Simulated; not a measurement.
Entries from a set of simulations; values are calculated unless marked as measured.

## Random alloy of the zinc-blende InAs-InSb line, x = 0.375 (64 atoms): geometry optimisation

The cell holds 64 atoms: 32 In, 20 As and 12 Sb. Its edges and angles: a = 12.749 Å, b = 12.759 Å, c = 12.805 Å, α = 89.7°, β = 89.8°, γ = 90.6°. It derives from InAs (zinc-blende InAs-InSb) and InSb, repeated 2×2×2. zinc-blende InAs-InSb: 64 atoms, 12 of 32 As sites given to Sb at random, cell and internal coordinates interpolated linearly between the end members (Vegard's rule), displaced by a Gaussian of 0.02 Å. Lattice constants are starting values near those of PBE; then relaxed.

| Property | Result |
| --- | --- |
| method | Kohn-Sham DFT, PBE, PAW (set soft_2), plane waves (and 2 further levels or steps) |
| program | unnamed code |
| settings of one run | cutoff 420 eV, 1×1×1 k-mesh, Fermi-Dirac occupations, smearing width 0.025 eV, threads 4, repeats 1×1×1, PAW set soft 2 |
| cost | 6 runs, 20 min in all on 4 threads of Arm Neoverse V1, shared host (the runs of this entry) |
| notes | One k-point samples the zone, so gaps and level spacings can miss the band edges. 3 levels are partly filled by over 2 % (at Γ alone), and the list of levels jumps by 0.63 eV between +0.84 and +1.47 eV: the Fermi level sits among few, sparse states, as at a band edge, among defect levels or in a metal whose levels bunch into shells on a coarse mesh. The host structure and its lattice constant were typed by rule, without a check against the phase diagram. Only the Γ point is sampled in the main run, in a cell whose shortest periodic width is 13 Å, which is coarse for a cell with partly filled levels. No spin–orbit coupling is included, so levels derived from the heavy atoms are approximate. |
| energy change in the relaxation | -38.86 meV/atom |
| r.m.s. displacement | 0.115 Å |
| largest displacement | 0.22 Å |
| free energy per atom | -5532.4303 eV/atom |
| density | 5.289 g/cm³ |
| pressure | 0.0001089 GPa |
| r.m.s. force component | 0.01108 eV/Å |
| wall time of the 6 DFT runs | 20 min |

Relaxation lowers the energy by 38.9 meV/atom and moves atoms by 0.12 Å r.m.s.; the r.m.s. force component goes from 0.43 to 0.011 eV/Å. Displacements are taken in the final cell, so they leave out its strain. By the final cutoffs no bond was broken or made. The cell grew by 1.4 % in volume.

[Hosts, paths, dates, database ids (printed as entryN), source tags and the programs' standing remarks are cut or masked in the printed files.]
